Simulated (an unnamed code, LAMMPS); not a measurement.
# Molecular dynamics of glassy 32SiO2-46B2O3-11MgO-11CaO (mol %) (137 atoms), part 3 of 3

Aim: follow glassy 32SiO2-46B2O3-11MgO-11CaO (mol %) (137 atoms) for a short time with forces from DFT, then look at structure and electrons in the last frame.

unnamed code; Kohn-Sham DFT, PBE, PAW (set soft_2), plane waves.

The cell: 12 Si, 34 B, 4 Mg, 4 Ca and 83 O. The quench rate of 100 K/ps is orders of magnitude faster than experiment. The network of bonds at the start is that of the classical potential that made the cell. The Brillouin zone is sampled at Γ only, in a cell whose shortest periodic width is 11 Å.

So far, density (g/cm³): step 5 (distances and neighbours late in the run) 2.52.

### 6. Single point at the last frame

The last frame is solved once more, with the analyses that the dynamics left out.

input.yaml reads:

```yaml
crystal:
  lattice:
    - [11.46311, 0.0, 0.0]
    - [0.0, 11.46311, 0.0]
    - [0.0, 0.0, 11.46311]
  atoms:
    - { symbol: Si, position: [0.15126, 0.57398, 0.83057] }
    - { symbol: Si, position: [0.14761, 0.02908, 0.16592] }
    - { symbol: Si, position: [0.52194, 0.42316, 0.70721] }
    - { symbol: Si, position: [0.05553, 0.99766, 0.62036] }
    - { symbol: Si, position: [0.38964, 0.94577, 0.42527] }
    - { symbol: Si, position: [0.21917, 0.81758, 0.75229] }
    - { symbol: Si, position: [0.0471, 0.69432, 0.16029] }
    - { symbol: Si, position: [0.87164, 0.19978, 0.85743] }
    - { symbol: Si, position: [0.62888, 0.45064, 0.33414] }
    - { symbol: Si, position: [0.24676, 0.23109, 0.95269] }
    - { symbol: Si, position: [0.59673, 0.85711, 0.26868] }
    - { symbol: Si, position: [0.05249, 0.31573, 0.13671] }
    - { symbol: B, position: [0.59211, 0.7149, 0.52503] }
    - { symbol: B, position: [0.77376, 0.36267, 0.51257] }
    - { symbol: B, position: [0.4416, 0.05832, 0.64224] }
    - { symbol: B, position: [0.30507, 0.4047, 0.80247] }
    - { symbol: B, position: [0.47301, 0.28359, 0.03984] }
    - { symbol: B, position: [0.74835, 0.36831, 0.7383] }
    - { symbol: B, position: [0.95922, 0.78973, 0.35225] }
    - { symbol: B, position: [0.67594, 0.12599, 0.50721] }
    - { symbol: B, position: [0.6167, 0.89261, 0.66344] }
    - { symbol: B, position: [0.1677, 0.53937, 0.49808] }
    - { symbol: B, position: [0.29175, 0.02128, 0.84181] }
    - { symbol: B, position: [0.92005, 0.11698, 0.10095] }
    - { symbol: B, position: [0.57123, 0.60969, 0.83147] }
    - { symbol: B, position: [0.7475, 0.63295, 0.97583] }
    - { symbol: B, position: [0.43894, 0.50394, 0.09422] }
    - { symbol: B, position: [0.34465, 0.11591, 0.23384] }
    - { symbol: B, position: [0.02527, 0.99925, 0.3858] }
    - { symbol: B, position: [0.27662, 0.74443, 0.51789] }
    - { symbol: B, position: [0.50283, 0.25286, 0.54712] }
    - { symbol: B, position: [0.53815, 0.9084, 0.03591] }
    [... 99 atom lines left out ...]
    - { symbol: O, position: [0.68873, 0.67135, 0.48009] }
    - { symbol: O, position: [0.08972, 0.14011, 0.62631] }
    - { symbol: O, position: [0.14554, 0.71422, 0.81564] }
    - { symbol: O, position: [0.0293, 0.05064, 0.07883] }
    - { symbol: O, position: [0.22996, 0.31954, 0.84405] }
    - { symbol: O, position: [0.12918, 0.2772, 0.02794] }
kpoints:
  mp_grid: { grid: [1, 1, 1] }
hamiltonian:
  xc: pbe
scf:
  occupations: { method: fixed }
output:
  forces: true
  stress: true
  populations: true
  dos:
    method: { smearing: { sigma: 0.15 } }
    de: 0.1
    projected: { site_lists: { B: [B], Ca: [Ca], Mg: [Mg], O: [O], Si: [Si] } }
  eigenvalues: true
  write_density: true
  write_potential: true
  volumetric_format: npy
  elf: true
```

The run is started by

```console
dft run input.yaml --threads 4 --pin off --max-ram 8192MiB --backend cpu --events-out ev --progress --plain --runs-dir out
```

Numbers of over 12 decimals in the logs are rounded to 6 here.

The program printed:

```text
[...]
Crystal: 137 atoms, lattice volume = 1506.286 Å³
Basis set: ecut = 420 eV, 29423 PW (Γ), exchange–correlation on 160×160×160 points (8 copies of the dense FFT grid, shifted against one another)
Bands: 501, of which v1, the nominal top of the filled ones, is band 364 counted from 1 (363 counted from 0)
Symmetry: 1 space group operations
[...]
k-points: 1
[...]
SCF iter   1: F=—  HF=-75115.800497 eV  |F-HF|=—  |Δ(HF+E_count)|=         —  Δρ=3.56e-3  dr2=2.55e-1  ethr=1.77e-3  ⟨swp⟩=6.0  Hψ=1806  notcnv=0  defer=135
[...]
SCF iter   9: F=-75115.776002 eV  HF=-75115.776002 eV  |F-HF|=6.79e-8  |Δ(HF+E_count)|=   5.55e-8  Δρ=2.36e-6  dr2=8.57e-8  ethr=1.37e-11  ⟨swp⟩=23.0  Hψ=5697  notcnv=0
SCF 1 converged in 9 iterations: F = -75115.776002 eV  dr2 = 8.57e-8
[...]
SCF converged after 9 iterations
Free energy (F): -75115.776002 eV
[...]
Internal energy: -75115.776002 eV  (E = F + TS)
E sigma→0 (E₀):  -75115.776002 eV
Fermi energy:    4.309167 eV
[...]
--- Forces (eV/Å), atoms counted from 1 ---
  atom   1  Si    -1.65195999    -1.80691392    -0.07961730
  atom   2  Si    -0.78833316    -1.10046872    -1.01980770
  atom   3  Si    -0.62516960    -0.85565515    -0.77420831
  atom   4  Si    -0.74098991     1.73224246     1.21683027
  atom   5  Si    -1.15842110     0.07232226    -0.70448424
  atom   6  Si     1.58319716     1.49474569     0.03459597
  atom   7  Si     0.46038708     1.45078393    -0.19111090
  atom   8  Si     0.77022020    -1.44422862    -0.54045331
  atom   9  Si    -1.93679418    -0.92914031     0.39484708
  atom  10  Si    -3.15109735     0.44727338     0.66190142
  atom  11  Si     0.95082672     1.02218554    -1.26223401
  atom  12  Si    -1.34159751    -0.06452225     0.03049190
  atom  13  B     -2.33474917    -0.99980965    -0.13596043
  atom  14  B      0.10608461     0.15167272    -0.75763524
[...]
atom 136  O      0.71874729     0.77040535    -1.28786670
  atom 137  O      1.65132615    -0.88287035    -0.59454021
  max |Σ_I F_I| component: 1.45e-4 eV/Å
--- Stress (GPa, compression-positive) ---
        0.618369      -0.245135       0.877425
       -0.245133       0.025531       0.995469
        0.877420       0.995467       1.263300
  P = ⅓ Tr σ = 0.6357 GPa (6.357 kbar)
--- Band table (eV) ---
[...]
--- Löwdin populations: 137 sites ---
  site symbol       q [e]
     0     Si      2.2320
     1     Si      2.3307
     2     Si      2.2445
[...]
136      O      6.7696
  spilling = 0.010349 (of n_electrons = 728.000000)
```

The job ended after 29 s (4 threads of Intel Xeon Platinum 8559C (Emerald Rapids), shared host; peak memory 2.4 GiB).

The run gave:

```yaml
free_energy: -75115.7760 eV
free_energy_per_atom: -548.2903 eV/atom
scf_cycles: 9
pressure: 0.6357 GPa
r_m_s_force_component: 0.9379 eV/Å
longest_force: 3.824 eV/Å
fermi_energy: 4.309 eV
spacing_of_highest_filled_and_lowest_empty_level: 4.064 eV
spilling_of_the_projection: 0.01035
```

Length of the force by element:

```tsv
element	coordination	atoms	mean length of the force (eV/Å)	spread	least	most
B	all	34	1.77	0.886	0.305	3.82
Ca	all	4	0.700	0.401	0.267	1.15
Mg	all	4	0.691	0.310	0.360	1.20
O	all	83	1.34	0.560	0.360	3.09
Si	all	12	1.93	0.544	1.31	3.25
```

Löwdin charges by element (they lack the spilled electrons, 0.055 e an atom on average):

```tsv
element	coordination	atoms	mean charge (e)	spread	least	most
B	all	34	0.616	0.0456	0.485	0.693
Ca	all	4	1.79	0.01	1.78	1.80
Mg	all	4	1.67	0.014	1.66	1.69
O	all	83	-0.579	0.140	-1.02	-0.328
Si	all	12	1.73	0.0332	1.67	1.79
```

Density of states as counts of states in windows of 1 eV (from the Fermi level), total and the larger projections:

```tsv
from (eV)	to (eV)	total	O p	B p
-10	-9	24.9	17.4	2.0
-9	-8	31.1	21.5	4.4
-8	-7	38.5	27.3	5.7
-7	-6	38.6	27.4	7.2
-6	-5	45.6	34.1	7.1
-5	-4	54.6	44.3	4.9
-4	-3	68.9	60.5	3.3
-3	-2	90.3	83.9	2.2
-2	-1	72.3	68.8	1.1
-1	0	18.6	17.8	0.3
0	1	1.0	1.0	0.0
1	3	0.0	0.0	0.0
3	4	0.7	0.0	0.0
4	5	8.8	1.0	3.9
```

With fixed occupations the program's Fermi level is the highest filled level; weight inside the gap is the broadening of levels at its edges.

Between -26 and -10 eV lie 204 more states.

The stored curve holds about 688 of the 728 electrons; the rest, give or take the few that broadening carries across the Fermi level, lie in deeper levels below its range.

The levels nearest the highest filled one (over half full), pooled over k-points and spins:

```tsv
level less the highest filled one (eV)	occupation
-0.690	2
-0.564	2
-0.475	2
-0.291	2
-0.129	2
0	2
4.06	0
4.42	0
4.79	0
4.92	0
5.02	0
5.10	0
```

Valence density in the ac plane at fractional y = 0.013, with atoms of Si and B and Mg and O within 0.2 Å of it. It is the smooth field of the valence electrons, not physical close to the nuclei.

Ten steps, logarithmic in the rise over the least value, from '_' (0 e/Å³) to '@' (21 e/Å³), each cell a mean:
```
______________..________________..::--==--..____________________
__________....::::....__________..::====--::..__________________
____________..::--::::..__________..::::::..__....______________
____________..::::::::::::..__________..________....____________
______________..::::======--..________________........__________
________..______..::==****==::....::::..______....::............
............______..::====--::::--++++--..____..::::::::--====::
::....::....________....::::::--++####++::____..::::::--++****==
::........____________..::--::--==++++--..__..::----::----====--
..........__________..==++++--::::::::..____::==++==--....::::::
..::----::________..--**##**==::__________..::==++==::..______..
..--====--..________::++**++--..____________..::----..__________
::--====--..________..::----::..________..........::..______....
::----::..__________..........________....::....++####--....::::
::::--::..________..------::..________....::..::##@@@@==....::::
::--====--..____..==****++::..__________........==**++::__....::
::==**##++--..__::==####++--..____________________..__________..
..--****++--..__..--==++--..______________________......________
__::--==--::..............______________________..::----::..____
....::............______________....::..______..::==****==..____
------::....::::..______________..::::::..____..::==++++--......
++++==--::::::....________________......________..::::::......--
++++==::......______________________________________________..--
::--::..__________________________........____________________..
```
Columns run along a (11.5 Å), rows up along c (11.5 Å). Atoms in or near the plane, at fractional coordinates: Si at (0.15, 0.17), Si at (0.06, 0.62), B at (0.29, 0.84), B at (0.03, 0.39), B at (0.80, 0.67), Mg at (0.80, 0.39), O at (0.09, 0.29), O at (0.39, 0.55), O at (0.34, 0.31).

ELF in the ac plane at fractional y = 0.013, with atoms of Si and B and Mg and O within 0.2 Å of it. It is the smooth field of the valence electrons, not physical close to the nuclei.

Values, 13 rows by 16 columns, each cell a mean:
```
0.12 0.06 0.12 0.32 0.23 0.09 0.02 0.10 0.59 0.81 0.76 0.19 0.02 0.03 0.09 0.09
0.03 0.01 0.12 0.33 0.24 0.24 0.27 0.06 0.26 0.49 0.36 0.05 0.05 0.05 0.11 0.12
0.02 0.08 0.10 0.13 0.28 0.69 0.76 0.28 0.10 0.12 0.03 0.08 0.25 0.16 0.08 0.10
0.23 0.26 0.35 0.09 0.28 0.69 0.73 0.31 0.69 0.76 0.21 0.12 0.24 0.30 0.67 0.73
0.30 0.14 0.18 0.04 0.03 0.23 0.42 0.43 0.74 0.75 0.25 0.27 0.42 0.37 0.72 0.78
0.33 0.47 0.32 0.04 0.26 0.77 0.66 0.56 0.20 0.23 0.12 0.69 0.80 0.40 0.16 0.27
0.49 0.79 0.70 0.12 0.16 0.64 0.74 0.51 0.04 0.07 0.18 0.29 0.47 0.22 0.06 0.10
0.23 0.45 0.21 0.03 0.21 0.43 0.37 0.16 0.09 0.17 0.62 0.28 0.29 0.26 0.12 0.30
0.45 0.71 0.63 0.12 0.67 0.67 0.72 0.15 0.10 0.07 0.27 0.13 0.19 0.16 0.05 0.15
0.55 0.70 0.74 0.17 0.40 0.69 0.60 0.07 0.05 0.07 0.03 0.10 0.12 0.32 0.18 0.04
0.26 0.37 0.20 0.18 0.09 0.13 0.10 0.07 0.52 0.67 0.21 0.11 0.58 0.75 0.58 0.08
0.80 0.63 0.24 0.37 0.11 0.02 0.01 0.10 0.43 0.48 0.17 0.11 0.53 0.60 0.32 0.43
0.78 0.52 0.11 0.13 0.05 0.01 0.00 0.07 0.23 0.31 0.27 0.06 0.04 0.05 0.04 0.36
```
Columns run along a (11.5 Å), rows up along c (11.5 Å). Atoms in or near the plane, at fractional coordinates: Si at (0.15, 0.17), Si at (0.06, 0.62), B at (0.29, 0.84), B at (0.03, 0.39), B at (0.80, 0.67), Mg at (0.80, 0.39), O at (0.09, 0.29), O at (0.39, 0.55), O at (0.34, 0.31).

Mean Löwdin charges: B +0.62, Ca +1.79, Mg +1.67, O -0.58, Si +1.73 e (they miss 1.0 % of the electrons, so they add up to more than the cell's charge). The largest share in the top eV of filled states is O p (97 % of the projected weight), and in the lowest eV of empty states B p (49 % of the projected weight).

Local excerpt of 9 atoms (numbers count through the whole input) about Mg48, one of the 4 Mg atoms; x, y, z are measured from there.

```tsv
atom	x	y	z	distance (Å)	bonds	Löwdin charge (e)	Fx	Fy	Fz (eV/Å)
Mg48	0.00	0.00	0.00	0.00	6	1.66	0.49	-0.07	0.27
O94	-1.84	0.26	0.58	1.95	3	-0.82	-1.20	-0.77	1.19
O63	-0.23	-0.42	-1.99	2.05	4	-0.62	-0.89	1.07	-0.78
O125	2.00	-0.47	0.17	2.06	4	-0.95	0.07	0.36	-0.66
O103	0.59	-0.87	2.02	2.28	3	-0.47	-0.50	1.29	1.48
O124	0.29	1.94	-1.28	2.35	4	-0.78	0.63	-0.16	0.99
B34	1.63	-1.45	1.17	2.48	4	0.49	-0.09	-0.19	-0.22
B42	0.54	0.86	-2.53	2.72	4	0.58	0.56	-0.51	2.02
O69	0.97	-2.51	0.46	2.73	4	-0.59	-1.29	-1.53	0.13
```

The column of bonds counts only the pairs O-B within 1.83 Å, O-Si within 2.12 Å, O-Ca within 2.88 Å, O-Mg within 2.75 Å; other neighbours, such as metal atoms beside each other in a compound, aren't counted, and periodic images can show an atom twice.

### 7. Outcome

- mean temperature, second half: 498.1 K
- temperature swing, second half: 27.14 K
- mean pressure, second half: 2.85 GPa
- slope of the conserved energy against time, by least squares: -0.4078 meV/atom/ps
- free energy per atom: -548.2903 eV/atom
- pressure: 0.6357 GPa
- r.m.s. force component: 0.9379 eV/Å
- gap (highest filled to lowest empty level): 4.064 eV
- wall time of the 3 DFT runs: 25 min

In words: Over the second half of 158 fs the temperature averages 498 K, falling from about 517 to 469 K (means over the first and last quarter of that half). The conserved energy stays within 0.20 meV/atom, peak to peak. The mean temperature of 498 K lies well off the 400 K of the input, so the thermostat hasn't yet brought the run to equilibrium. The run spans 0.16 ps, too short for its means to be equilibrium values. 92 % of the oxygens bridge two formers (Si and B) and 8 % are non-bridging. The highest filled and lowest empty levels differ by 4.06 eV (at Γ alone); a semilocal functional tends to put such gaps too low. In a disordered cell it changes from sample to sample, and tail or defect levels can set it.

**Limits.** The pressure of a single frame lacks the kinetic term, about 0.63 GPa here.

[Logs are printed without paths, hosts, clocks, repeated set-up lines and the standing remarks that a program may print on its own settings, such as how far it seeks lower states.]

[Hosts, paths, dates, database ids (printed as entryN), source tags and the programs' standing remarks are cut or masked in the printed files.]
